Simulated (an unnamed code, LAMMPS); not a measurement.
# Which site? a vacancy of Si in amorphous SiO1.8 (101 atoms), part 3 of 5

Aim: make a vacancy of Si at several sites of amorphous SiO1.8 (101 atoms), relax each, and compare their energies.

unnamed code; Kohn-Sham DFT, revPBE, PAW (set soft_1), plane waves.

The cell: 36 Si and 65 O. The quench rate of 5 K/ps is many orders above laboratory rates. The starting topology of bonds comes from the classical model. Only the Γ point is sampled, in a cell whose shortest periodic width is 12 Å.

So far. Step 2 (Single point at the start): The r.m.s. force at the start is 1.6 eV/Å. Step 3 (Relaxation): The relaxation converged after 35 steps, 37.9 eV below its start, with a largest force component of 0.037 eV/Å.

## Step 5: Vacancy of Si, site Si2

The site has 2 bonded neighbours (O2) at 1.78 Å on average, by cutoffs that count no bonds between two metal atoms or like ions. The change is made in the relaxed cell and the atoms are relaxed again.

The input, input.yaml:

```yaml
crystal:
  lattice:
    - [11.5006, 0.0, 0.0]
    - [0.0, 11.5006, 0.0]
    - [0.0, 0.0, 11.5006]
  atoms:
    - { symbol: Si, position: [0.89891, 0.47795, 0.82966] }
    - { symbol: Si, position: [0.36106, 0.9636, 0.03283] }
    - { symbol: Si, position: [0.25812, 0.32302, 0.38735] }
    - { symbol: Si, position: [0.42921, 0.75005, 0.75006] }
    - { symbol: Si, position: [0.75998, 0.14497, 0.92379] }
    [... atom lines 6 to 100 left out ...]
kpoints:
  mp_grid: { grid: [1, 1, 1] }
hamiltonian:
  xc: revpbe
  pseudopotentials: { kind: paw, paw: { folder: soft_1 } }
scf:
  occupations: { method: fermi_dirac, width: 0.05 }
output:
  forces: true
  eigenvalues: true
relax:
  f_tol: 0.05
  max_steps: 90
```

Started as:

```console
> dft run input.yaml --threads 4 --pin off --max-ram 8192MiB --backend cpu --events-out ev --progress --plain --runs-dir out
```

Numbers of over 12 decimals in the logs are rounded to 6 here.

What it wrote:

```text
[...]
Crystal: 100 atoms, lattice volume = 1521.113 Å³
Basis set: ecut = 420 eV, 29711 PW (Γ), exchange–correlation on 160×160×160 points (8 copies of the dense FFT grid, shifted against one another)
Bands: 365, of which v1, the nominal top of the filled ones, is band 265 counted from 1 (264 counted from 0)
Symmetry: 1 space group operations
[...]
k-points: 1
[...]
SCF iter   1: F=—  HF=-59424.481358 eV  |F-HF|=—  |Δ(HF+E_count)|=         —  Δρ=1.13e-1  dr2=1.88e2  ethr=3.10e-3  ⟨swp⟩=6.0  Hψ=1634  notcnv=0  defer=55
[...]
SCF iter  23: F=-59377.018970 eV  HF=-59377.019008 eV  |F-HF|=3.84e-5  |Δ(HF+E_count)|=   4.30e-6  Δρ=4.25e-5  dr2=4.84e-5  ethr=1.18e-8  ⟨swp⟩=17.0  Hψ=2204  notcnv=0
SCF 1 converged in 23 iterations: F = -59377.018970 eV  dr2 = 4.84e-5
[...]
relax step   1: F+E_penalty+E_count = -59377.01896952 eV  Δ(F+E_penalty+E_count) = +0.000e0 eV  max|allowed force component| = 3.193e0 eV/Å  Δτ_max = 0.0000 Å  (23 SCF iters, dr2 threshold 6.25e-5 eV, accepted)
[...]
relax step   2: F+E_penalty+E_count = -59378.11322361 eV  Δ(F+E_penalty+E_count) = -1.094e0 eV  max|allowed force component| = 2.434e0 eV/Å  Δτ_max = 0.1950 Å  (15 SCF iters, dr2 threshold 1.00e-4 eV, accepted)
[...]
relax step   3: F+E_penalty+E_count = -59379.44225380 eV  Δ(F+E_penalty+E_count) = -1.329e0 eV  max|allowed force component| = 1.999e0 eV/Å  Δτ_max = 0.1949 Å  (16 SCF iters, dr2 threshold 1.00e-4 eV, accepted)
relax step   4: F+E_penalty+E_count = -59379.97183379 eV  Δ(F+E_penalty+E_count) = -5.296e-1 eV  max|allowed force component| = 9.633e-1 eV/Å  Δτ_max = 0.1932 Å  (12 SCF iters, dr2 threshold 1.00e-4 eV, accepted)
relax step   5: F+E_penalty+E_count = -59380.45402878 eV  Δ(F+E_penalty+E_count) = -4.822e-1 eV  max|allowed force component| = 1.203e0 eV/Å  Δτ_max = 0.2000 Å  (11 SCF iters, dr2 threshold 1.00e-4 eV, accepted)
relax step   6: F+E_penalty+E_count = -59380.82672293 eV  Δ(F+E_penalty+E_count) = -3.727e-1 eV  max|allowed force component| = 1.855e0 eV/Å  Δτ_max = 0.1927 Å  (11 SCF iters, dr2 threshold 1.00e-4 eV, accepted)
relax step   7: F+E_penalty+E_count = -59381.39492749 eV  Δ(F+E_penalty+E_count) = -5.682e-1 eV  max|allowed force component| = 1.000e0 eV/Å  Δτ_max = 0.2000 Å  (12 SCF iters, dr2 threshold 1.00e-4 eV, accepted)
relax step   8: F+E_penalty+E_count = -59381.85297766 eV  Δ(F+E_penalty+E_count) = -4.581e-1 eV  max|allowed force component| = 8.991e-1 eV/Å  Δτ_max = 0.1956 Å  (11 SCF iters, dr2 threshold 1.00e-4 eV, accepted)
relax step   9: F+E_penalty+E_count = -59382.12899095 eV  Δ(F+E_penalty+E_count) = -2.760e-1 eV  max|allowed force component| = 9.541e-1 eV/Å  Δτ_max = 0.1946 Å  (11 SCF iters, dr2 threshold 1.00e-4 eV, accepted)
relax step  10: F+E_penalty+E_count = -59382.44451230 eV  Δ(F+E_penalty+E_count) = -3.155e-1 eV  max|allowed force component| = 6.963e-1 eV/Å  Δτ_max = 0.2000 Å  (10 SCF iters, dr2 threshold 1.00e-4 eV, accepted)
relax step  11: F+E_penalty+E_count = -59382.61490542 eV  Δ(F+E_penalty+E_count) = -1.704e-1 eV  max|allowed force component| = 6.492e-1 eV/Å  Δτ_max = 0.1939 Å  (11 SCF iters, dr2 threshold 1.00e-4 eV, accepted)
relax step  12: F+E_penalty+E_count = -59382.81880406 eV  Δ(F+E_penalty+E_count) = -2.039e-1 eV  max|allowed force component| = 1.145e0 eV/Å  Δτ_max = 0.1945 Å  (10 SCF iters, dr2 threshold 1.00e-4 eV, accepted)
relax step  13: F+E_penalty+E_count = -59383.12748839 eV  Δ(F+E_penalty+E_count) = -3.087e-1 eV  max|allowed force component| = 1.089e0 eV/Å  Δτ_max = 0.1952 Å  (9 SCF iters, dr2 threshold 1.00e-4 eV, accepted)
relax step  14: F+E_penalty+E_count = -59383.09704851 eV  Δ(F+E_penalty+E_count) = +3.044e-2 eV  max|allowed force component| = 2.954e0 eV/Å  Δτ_max = 0.1944 Å  (8 SCF iters, dr2 threshold 1.00e-4 eV, rejected (line search))
relax step  15: F+E_penalty+E_count = -59383.39080357 eV  Δ(F+E_penalty+E_count) = -2.633e-1 eV  max|allowed force component| = 7.053e-1 eV/Å  Δτ_max = 0.0968 Å  (13 SCF iters, accepted)
relax step  16: F+E_penalty+E_count = -59383.51914447 eV  Δ(F+E_penalty+E_count) = -1.283e-1 eV  max|allowed force component| = 4.225e-1 eV/Å  Δτ_max = 0.1000 Å  (7 SCF iters, dr2 threshold 1.00e-4 eV, accepted)
relax step  17: F+E_penalty+E_count = -59383.67343038 eV  Δ(F+E_penalty+E_count) = -1.543e-1 eV  max|allowed force component| = 3.980e-1 eV/Å  Δτ_max = 0.1466 Å  (6 SCF iters, dr2 threshold 6.41e-5 eV, accepted)
relax step  18: F+E_penalty+E_count = -59383.91464102 eV  Δ(F+E_penalty+E_count) = -2.412e-1 eV  max|allowed force component| = 9.856e-1 eV/Å  Δτ_max = 0.1963 Å  (6 SCF iters, dr2 threshold 5.69e-5 eV, accepted)
relax step  19: F+E_penalty+E_count = -59384.22576089 eV  Δ(F+E_penalty+E_count) = -3.111e-1 eV  max|allowed force component| = 6.548e-1 eV/Å  Δτ_max = 0.1956 Å  (6 SCF iters, dr2 threshold 1.00e-4 eV, accepted)
relax step  20: F+E_penalty+E_count = -59384.60333900 eV  Δ(F+E_penalty+E_count) = -3.776e-1 eV  max|allowed force component| = 6.055e-1 eV/Å  Δτ_max = 0.2000 Å  (6 SCF iters, dr2 threshold 1.00e-4 eV, accepted)
[...]
relax step  34: F+E_penalty+E_count = -59385.07877895 eV  Δ(F+E_penalty+E_count) = +4.100e-4 eV  max|allowed force component| = 4.294e-1 eV/Å  Δτ_max = 0.1446 Å  (7 SCF iters, dr2 threshold 4.67e-6 eV, rejected (line search))
relax step  35: F+E_penalty+E_count = -59385.09090522 eV  Δ(F+E_penalty+E_count) = -1.172e-2 eV  max|allowed force component| = 1.570e-1 eV/Å  Δτ_max = 0.0694 Å  (9 SCF iters, accepted)
[...]
relax step  40: F+E_penalty+E_count = -59385.11476475 eV  Δ(F+E_penalty+E_count) = +3.026e-2 eV  max|allowed force component| = 4.990e-1 eV/Å  Δτ_max = 0.2000 Å  (7 SCF iters, dr2 threshold 1.00e-4 eV, rejected (line search))
relax step  41: F+E_penalty+E_count = -59385.17105565 eV  Δ(F+E_penalty+E_count) = -2.603e-2 eV  max|allowed force component| = 1.800e-1 eV/Å  Δτ_max = 0.0978 Å  (10 SCF iters, accepted)
[...]
relax step  54: F+E_penalty+E_count = -59386.40620905 eV  Δ(F+E_penalty+E_count) = +1.110e-1 eV  max|allowed force component| = 1.330e0 eV/Å  Δτ_max = 0.2000 Å  (6 SCF iters, dr2 threshold 1.00e-4 eV, rejected (line search))
relax step  55: F+E_penalty+E_count = -59386.64915033 eV  Δ(F+E_penalty+E_count) = -1.319e-1 eV  max|allowed force component| = 3.566e-1 eV/Å  Δτ_max = 0.0955 Å  (9 SCF iters, accepted)
[...]
relax step  58: F+E_penalty+E_count = -59386.82685215 eV  Δ(F+E_penalty+E_count) = -7.767e-2 eV  max|allowed force component| = 5.633e-1 eV/Å  Δτ_max = 0.2000 Å  (7 SCF iters, dr2 threshold 4.60e-5 eV, accepted)
relax step  59: F+E_penalty+E_count = -59386.90701550 eV  Δ(F+E_penalty+E_count) = -8.016e-2 eV  max|allowed force component| = 8.960e-1 eV/Å  Δτ_max = 0.0891 Å  (6 SCF iters, dr2 threshold 1.00e-4 eV, accepted)
relax step  60: F+E_penalty+E_count = -59386.83330662 eV  Δ(F+E_penalty+E_count) = +7.371e-2 eV  max|allowed force component| = 3.187e0 eV/Å  Δτ_max = 0.1922 Å  (6 SCF iters, dr2 threshold 1.00e-4 eV, rejected (line search))
relax step  61: F+E_penalty+E_count = -59387.11186486 eV  Δ(F+E_penalty+E_count) = -2.048e-1 eV  max|allowed force component| = 9.320e-1 eV/Å  Δτ_max = 0.0961 Å  (9 SCF iters, accepted)
relax step  62: F+E_penalty+E_count = -59387.35520268 eV  Δ(F+E_penalty+E_count) = -2.433e-1 eV  max|allowed force component| = 1.024e0 eV/Å  Δτ_max = 0.0975 Å  (6 SCF iters, dr2 threshold 1.00e-4 eV, accepted)
relax step  63: F+E_penalty+E_count = -59387.65744928 eV  Δ(F+E_penalty+E_count) = -3.022e-1 eV  max|allowed force component| = 1.305e0 eV/Å  Δτ_max = 0.1497 Å  (6 SCF iters, dr2 threshold 1.00e-4 eV, accepted)
relax step  64: F+E_penalty+E_count = -59387.96218323 eV  Δ(F+E_penalty+E_count) = -3.047e-1 eV  max|allowed force component| = 6.770e-1 eV/Å  Δτ_max = 0.2000 Å  (6 SCF iters, dr2 threshold 1.00e-4 eV, accepted)
relax step  65: F+E_penalty+E_count = -59388.15279381 eV  Δ(F+E_penalty+E_count) = -1.906e-1 eV  max|allowed force component| = 2.225e-1 eV/Å  Δτ_max = 0.2000 Å  (6 SCF iters, dr2 threshold 1.00e-4 eV, accepted)
relax step  66: F+E_penalty+E_count = -59388.06039550 eV  Δ(F+E_penalty+E_count) = +9.240e-2 eV  max|allowed force component| = 5.913e-1 eV/Å  Δτ_max = 0.2000 Å  (9 SCF iters, dr2 threshold 5.35e-6 eV, rejected (line search))
relax step  67: F+E_penalty+E_count = -59388.20647222 eV  Δ(F+E_penalty+E_count) = -5.368e-2 eV  max|allowed force component| = 4.387e-1 eV/Å  Δτ_max = 0.1000 Å  (9 SCF iters, accepted)
relax step  68: F+E_penalty+E_count = -59388.21831826 eV  Δ(F+E_penalty+E_count) = -1.185e-2 eV  max|allowed force component| = 2.252e-1 eV/Å  Δτ_max = 0.0557 Å  (6 SCF iters, dr2 threshold 2.08e-5 eV, accepted)
relax step  69: F+E_penalty+E_count = -59388.22979885 eV  Δ(F+E_penalty+E_count) = -1.148e-2 eV  max|allowed force component| = 1.775e-1 eV/Å  Δτ_max = 0.0774 Å  (6 SCF iters, dr2 threshold 1.34e-5 eV, accepted)
relax step  70: F+E_penalty+E_count = -59388.20092824 eV  Δ(F+E_penalty+E_count) = +2.887e-2 eV  max|allowed force component| = 5.183e-1 eV/Å  Δτ_max = 0.1395 Å  (7 SCF iters, dr2 threshold 8.31e-6 eV, rejected (line search))
relax step  71: F+E_penalty+E_count = -59388.24084921 eV  Δ(F+E_penalty+E_count) = -1.105e-2 eV  max|allowed force component| = 5.651e-2 eV/Å  Δτ_max = 0.0605 Å  (9 SCF iters, accepted)
[...]
relax step  72: F+E_penalty+E_count = -59388.24121458 eV  Δ(F+E_penalty+E_count) = -3.654e-4 eV  max|allowed force component| = 1.648e-2 eV/Å  Δτ_max = 0.0056 Å  (7 SCF iters, accepted)
SCF converged after 7 iterations
Free energy (F): -59388.241215 eV
[...]
Internal energy: -59388.241215 eV  (E = F + TS)
E sigma→0 (E₀):  -59388.241215 eV
Fermi energy:    4.764934 eV
[...]
--- Forces (eV/Å), atoms counted from 1 ---
  atom   1  Si    -0.00245117     0.00532308    -0.00169941
  atom   2  Si    -0.00479548     0.01158049     0.00485251
  atom   3  Si     0.00254040    -0.00192785     0.00049503
  atom   4  Si     0.00129537     0.00087673    -0.00224200
  atom   5  Si     0.00070336     0.00288464    -0.01368205
  atom   6  Si     0.01241337    -0.00613805     0.00568834
  atom   7  Si     0.00079409    -0.00231127    -0.00736113
  atom   8  Si     0.00153447     0.00049459     0.00024145
  atom   9  Si    -0.00342659     0.00394998    -0.00169247
  atom  10  Si     0.00610294     0.00057733     0.00114742
  atom  11  Si    -0.00724910     0.00339555     0.00350885
  atom  12  Si     0.00004616     0.00005111     0.00134357
  atom  13  Si     0.00386034     0.00078894    -0.00054706
  atom  14  Si    -0.00107594     0.00487409     0.00149386
[...]
atom  99  O      0.00144002     0.00208168    -0.00523584
  atom 100  O     -0.00032969     0.00300454    -0.00100389
  max |Σ_I F_I| component: 1.34e-5 eV/Å
--- Band table (eV) ---
[...]
--- Relaxed structure (72 steps of the walk, 63 accepted, 0 SCFs on fresh bases) ---
  F+E_penalty+E_count = -59388.24121458 eV   max|allowed force component| = 1.648e-2 eV/Å
  atoms:
    - { symbol: Si, position: [0.919782, 0.520050, 0.803255] }
    - { symbol: Si, position: [0.389012, 1.070448, 0.044240] }
    - { symbol: Si, position: [0.267214, 0.295889, 0.369197] }
    - { symbol: Si, position: [0.428145, 0.739662, 0.748280] }
[...]
- { symbol: O, position: [0.292407, 0.751748, 0.797686] }
```

The job ended after 13 min (4 threads of Intel Xeon Platinum 8488C (Sapphire Rapids), shared host; peak memory 2 GiB; 47 min of CPU time).

The relaxation converged after 72 steps, 11.2 eV below its start, with a largest force component of 0.016 eV/Å.

The surroundings of the place of the removed atom, after relaxation: 10 atoms, nearest first, with positions taken from that point. Atoms keep their numbers of the cell before the removal, where the removed atom was number 2.

```tsv
atom	x	y	z	distance (Å)	bonds
O44	0.87	0.60	-1.76	2.05	2
O75	-1.01	1.81	-0.29	2.09	2
O52	0.19	-0.19	2.45	2.47	2
Si29	-0.62	1.47	-1.90	2.48	4
Si31	-0.28	2.61	0.90	2.78	4
O37	1.32	2.34	0.75	2.79	2
O58	-1.83	0.32	-2.17	2.85	2
O64	-2.38	-0.69	1.46	2.88	2
O49	1.32	-2.44	1.03	2.96	2
Si28	0.67	-1.76	2.43	3.08	4
```

The column of bonds counts only the pairs O-Si within 2.16 Å, Si-Si within 2.51 Å; other neighbours, such as metal atoms beside each other in a compound, aren't counted, and periodic images can show an atom twice.

The largest move is 2.18 Å, by Si27.

[end of part 3 of 5]

[Logs are printed without paths, hosts, clocks, repeated set-up lines and the standing remarks that a program may print on its own settings, such as how far it seeks lower states.]

[Hosts, paths, dates, database ids (printed as entryN), source tags and the programs' standing remarks are cut or masked in the printed files.]
